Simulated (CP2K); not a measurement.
Consider diethyl ether at its PBE geometry (Å).

```xyz
15

C     2.3496    0.2733   -0.0810
C     0.8675    0.5679    0.0631
O     0.2107   -0.6204    0.5203
C    -1.2026   -0.4512    0.7077
C    -2.0017   -0.4537   -0.5939
H     2.7751   -0.0495    0.8784
H     2.5165   -0.5236   -0.8176
H     2.8854    1.1726   -0.4149
H     0.6982    1.3850    0.7920
H     0.4470    0.8988   -0.9040
H    -1.3926    0.4765    1.2800
H    -1.5086   -1.2978    1.3379
H    -3.0785   -0.4226   -0.3728
H    -1.7963   -1.3676   -1.1674
H    -1.7696    0.4123   -1.2279
```

Method: CP2K XAS_TDP, all-electron GAPW, PBEh(45%), aug-cc-pVDZ, TDA, GW2X-corrected core level, no relativity.

**Question.** Predict the bright core excitations at the C K edge.

Leading lines: C1 290.02 eV and C2 291.23 eV. The leading line of an atom is its first one with 35 % of the strongest within 2.5 eV of its lowest line over the strength cut. Core ionisation energies at this level: C1 291.95 and C2 293.26 eV.

The first six lines of each atom computed with a strength over 0.0015:

```tsv
atom	energy (eV)	states	strength, one atom	above the computed threshold
C1 (bonded to C and 3 H)	290.02	1	0.0063	
	290.76	1	0.0140	
	290.80	1	0.0147	
	291.06	1	0.0045	
	291.63	1	0.0022	
	291.75	1	0.0062	
C2 (bonded to C, O and 2 H)	291.23	1	0.0170	
	291.81	1	0.0215	
	292.08	1	0.0239	
	292.36	1	0.0029	
	292.58	1	0.0057	
	293.15	1	0.0040
```

Lines are vertical, at one geometry, with no vibrational structure. GW2X ionisation energies and lines can be off by 1 to 2 eV either way, and a good line position may hide errors that cancel. Atoms with the same bonds but other surroundings in this conformer are left out. These values hold no scalar relativity, about 0.1 eV for C 1s. Rydberg lines, and the discretised continuum above threshold, depend on the basis and the box.

The run (CP2K, core-level spectrum, PBEh(45%), all-electron, C4H10O, 15 atoms, basis aug-cc-pVDZ) took 35 s on 2 threads of Arm Neoverse V1, shared host.

[Banner, clock and machine lines of the logs are left out without a mark of their own.]

[Logs are printed without paths, hosts, clocks, repeated set-up lines and the standing remarks that a program may print on its own settings, such as how far it seeks lower states.]

[Hosts, paths, dates, database ids (printed as entryN), source tags and the programs' standing remarks are cut or masked in the printed files.]
